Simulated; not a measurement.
# Dielectric response of BaF2 (110) films, part 4 of 4

Aim: the electronic and static ε of fluorite BaF2 (110) from films of several thicknesses in a field.

Plane-wave DFT, LDA, built-in PAW.

So far. Step 18 (Field on, atoms free, 27 atoms, units 9, field -0.05 …): The dipole is -0.127 e·Å, and the gap on the mesh 5.703 eV. Step 19 (Response with the atoms relaxed, 27 atoms, units 9): The induced dipole is that of a conductor 16.93 Å thick.

### 22. Varying the input

This step: plane-wave DFT, LDA, built-in PAW.

System of this step: BaF2 (110), 4 units. The cell holds 12 atoms: 4 Ba and 8 F. Cell: a = 4.384 Å, b = 6.200 Å, c = 24.576 Å, α = 90.0°, β = 90.0°, γ = 90.0°. It derives from BaF2 (fluorite BaF2). Vacuum lies along c.

A run with a changed input: it repeats the earlier run at 0.05 V/Å, 4 units with scf.occupations.method from fixed to fermi_dirac and scf.occupations.width to 0.01.

input.yaml reads:

```yaml
crystal:
  lattice:
    - [4.38406204, 0.0, 0.0]
    - [0.0, 6.2, 0.0]
    - [0.0, 0.0, 24.576093065]
  atoms:
    - { symbol: Ba, position: [0.5, 0.5, 0.37975614] }
    - { symbol: F, position: [0.0, 0.7244609418, 0.3759930626] }
    - { symbol: F, position: [0.0, 0.2755390582, 0.3759930626] }
    - { symbol: Ba, position: [0.0, 0.0, 0.4532298743] }
    - { symbol: F, position: [0.5, 0.2459216803, 0.4587438223] }
    - { symbol: F, position: [0.5, 0.7540783197, 0.4587438223] }
    - { symbol: Ba, position: [0.5, 0.5, 0.5467700693] }
    - { symbol: F, position: [0.0, 0.7459215684, 0.5412561918] }
    - { symbol: F, position: [0.0, 0.2540784316, 0.5412561918] }
    - { symbol: Ba, position: [0.0, 0.0, 0.6202438569] }
    - { symbol: F, position: [0.5, 0.2244621537, 0.624006953] }
    - { symbol: F, position: [0.5, 0.7755378463, 0.624006953] }
kpoints:
  mp_grid: { grid: [6, 4, 1] }
hamiltonian:
  xc: lda
scf:
  occupations: { method: fermi_dirac, width: 0.01 }
  convergence: { dr2_threshold: 1.0e-10 }
efield:
  axis: 3
  dipole_correction: true
  ramp_position: 0.97
  ramp_width: 0.06
  amplitude: 0.05
output:
  write_potential: true
  write_density: true
  volumetric_format: npy
```

Command:

```sh
> dft run input.yaml --threads 4 --pin off --max-ram 12288MiB --backend cpu --events-out ev --progress --plain --runs-dir out
```

Numbers of over 12 decimals in the logs are rounded to 6 here.

The log of the run:

```text
[...]
Crystal: 12 atoms, lattice volume = 668.007 Å³
Basis set: ecut = 420 eV, 13069 PW (Γ)
Bands: 60, of which v1, the nominal top of the filled ones, is band 48 counted from 1 (47 counted from 0)
Symmetry: 4 space group operations
k-points: 12 of 24
[...]
SCF iter   1: F=—  HF=-29499.585687 eV  |F-HF|=—  |Δ(HF+E_count)|=         —  Δρ=5.45e-2  dr2=2.38e1  ethr=3.10e-3  p=0.069 e·Å  D=1.88e-2 V/Å  ΔV_dip=-0.46 eV  dr2_dipole=5.74e-4  V_vac-E_F(+/−)=9.84/9.18 eV  ⟨swp⟩=14.5  Hψ=4782  notcnv=0  defer=11
[...]
SCF iter  12: F=-29491.484642 eV  HF=-29491.484642 eV  |F-HF|=7.28e-12  |Δ(HF+E_count)|=  6.18e-11  Δρ=6.98e-8  dr2=1.82e-11  ethr=1.00e-12  p=0.038 e·Å  D=1.04e-2 V/Å  ΔV_dip=-0.26 eV  dr2_dipole=3.93e-15  V_vac-E_F(+/−)=4.32/3.45 eV  ⟨swp⟩=25.5  Hψ=4684  notcnv=0
SCF 1 converged in 12 iterations: F = -29491.484642 eV  dr2 = 1.82e-11
[...]
SCF converged after 12 iterations
Free energy (F): -29491.484642 eV
[...]
Internal energy: -29491.484642 eV  (E = F + TS)
E sigma→0 (E₀):  -29491.484642 eV
Fermi energy:    -0.416455 eV
Dipole field:    D = 0.010427 V/Å  (p = 0.038494 e·Å, saw-weighted, corrected)
Work function:   not extracted (applied field tilts the vacuum); planar V_es + V_field profile in the machine report
[...]
--- Band table (eV; the first three rows and the last of 12) ---
  k-point 0: bands = [... 44 lower, -3.4887, -3.4032, -3.3692, -3.2889, 2.4399, 2.7716, 3.4386, 3.6595, ... 8 higher]
  k-point 1: bands = [... 44 lower, -3.4580, -3.4319, -3.3395, -3.3233, 2.7218, 3.0216, 3.7109, 3.8138, ... 8 higher]
  k-point 2: bands = [... 44 lower, -3.4323, -3.4240, -3.3264, -3.3140, 3.2133, 3.4750, 3.6388, 3.8936, ... 8 higher]
  k-point 11: bands = [... 44 lower, -3.6241, -3.5776, -3.4936, -3.3972, 3.8827, 3.9005, 4.4239, 4.4638, ... 8 higher]
```

Run time: 22 s. Hardware: 4 threads of Arm Neoverse V1, shared host; peak memory 1.3 GiB.

This step gave:

- gap on the k-mesh: 5.729 eV
- dipole along the normal: 0.03849 e·Å

```tsv
quantity	this run	earlier run	difference
dipole along the normal (e·Å)	0.03849	0.03849	4.9e-7
gap on the k-mesh (eV)	5.729	5.729	-3.9e-6
```

Nothing in the table moves by 0.01 in its unit (for the dipole 0.5 % and 5e-5 e·Å).

### 23. The same run with other settings: scf.occupations.method = "tetrahedron"

Another changed input: it repeats the earlier run at 0.05 V/Å, 4 units with scf.occupations.method from fixed to tetrahedron.

input.yaml: that of step 22 with these lines changed.

```diff
@@ -23,3 +23,3 @@
 scf:
-  occupations: { method: fermi_dirac, width: 0.01 }
+  occupations: { method: tetrahedron }
   convergence: { dr2_threshold: 1.0e-10 }
```

The log of the run:

```text
band count auto-derived: 61 (N_el = 96.0; filled up to band 48; 60 by the electrons, moments and atoms)
[...]
Crystal: 12 atoms, lattice volume = 668.007 Å³
Basis set: ecut = 420 eV, 13069 PW (Γ)
Bands: 61, of which v1, the nominal top of the filled ones, is band 48 counted from 1 (47 counted from 0)
Symmetry: 4 space group operations
k-points: 12 of 24
[...]
SCF iter   1: F=—  HF=-29499.586519 eV  |F-HF|=—  |Δ(HF+E_count)|=         —  Δρ=5.44e-2  dr2=2.38e1  ethr=3.10e-3  p=0.069 e·Å  D=1.88e-2 V/Å  ΔV_dip=-0.46 eV  dr2_dipole=5.74e-4  V_vac-E_F(+/−)=14.16/13.50 eV  ⟨swp⟩=12.9  Hψ=4772  notcnv=0  defer=8
[...]
SCF iter  13: F=-29491.484642 eV  HF=-29491.484642 eV  |F-HF|=2.55e-11  |Δ(HF+E_count)|=  3.27e-11  Δρ=4.65e-8  dr2=9.03e-12  ethr=1.00e-12  p=0.038 e·Å  D=1.04e-2 V/Å  ΔV_dip=-0.26 eV  dr2_dipole=2.15e-18  V_vac-E_F(+/−)=7.19/6.32 eV  ⟨swp⟩=3.0  Hψ=1513  notcnv=0
SCF 1 converged in 13 iterations: F = -29491.484642 eV  dr2 = 9.03e-12
[...]
SCF converged after 13 iterations
[...]
Free energy (F): -29491.484642 eV
[...]
Internal energy: -29491.484642 eV  (E = F + TS)
E sigma→0 (E₀):  -29491.484642 eV
Fermi energy:    -3.288881 eV
Dipole field:    D = 0.010427 V/Å  (p = 0.038494 e·Å, saw-weighted, corrected)
Work function:   not extracted (applied field tilts the vacuum); planar V_es + V_field profile in the machine report
[...]
--- Band table (eV; the first three rows and the last of 12) ---
  k-point 0: bands = [... 44 lower, -3.4887, -3.4032, -3.3692, -3.2889, 2.4399, 2.7716, 3.4386, 3.6595, ... 9 higher]
  k-point 1: bands = [... 44 lower, -3.4580, -3.4319, -3.3395, -3.3233, 2.7218, 3.0216, 3.7109, 3.8138, ... 9 higher]
  k-point 2: bands = [... 44 lower, -3.4323, -3.4240, -3.3264, -3.3140, 3.2133, 3.4750, 3.6388, 3.8936, ... 9 higher]
  k-point 11: bands = [... 44 lower, -3.6241, -3.5776, -3.4936, -3.3972, 3.8827, 3.9005, 4.4239, 4.4638, ... 9 higher]
```

Run time: 21 s. Hardware: 4 threads; peak memory 1.3 GiB.

```tsv
quantity	this run	earlier run	difference
dipole along the normal (e·Å)	0.03849	0.03849	5.9e-7
gap on the k-mesh (eV)	5.729	5.729	-1.6e-7
```

Nothing in the table moves by 0.01 in its unit (for the dipole 0.5 % and 5e-5 e·Å). The run took 13 SCF cycles against 12.

### 24. Outcome

| Property | Result |
| --- | --- |
| electronic ε from the thickness series | 2.45 |
| static ε from the thickness series | 8.43 |
| local electronic ε, middle of 9 units | 2.44 |

The films give an electronic ε of 2.45 and a static ε of 8.43. The slope of the series and the field inside the thickest film give 2.45 and 2.44, in agreement. Ions raise ε from 2.45 to 8.43. The static value rests on two thicknesses alone. The in-plane lattice constants are held at typed bulk values. Semilocal functionals tend to overestimate the electronic ε a little.

[Logs are printed without paths, hosts, clocks, repeated set-up lines and the standing remarks that a program may print on its own settings, such as how far it seeks lower states.]

[Hosts, paths, dates, database ids (printed as entryN), source tags and the programs' standing remarks are cut or masked in the printed files.]

[Maps of the electrostatic potential energy from the program leave out the sawtooth potential of an applied field or a dipole correction, so their vacuum need not be flat; planar profiles and work functions include it.]
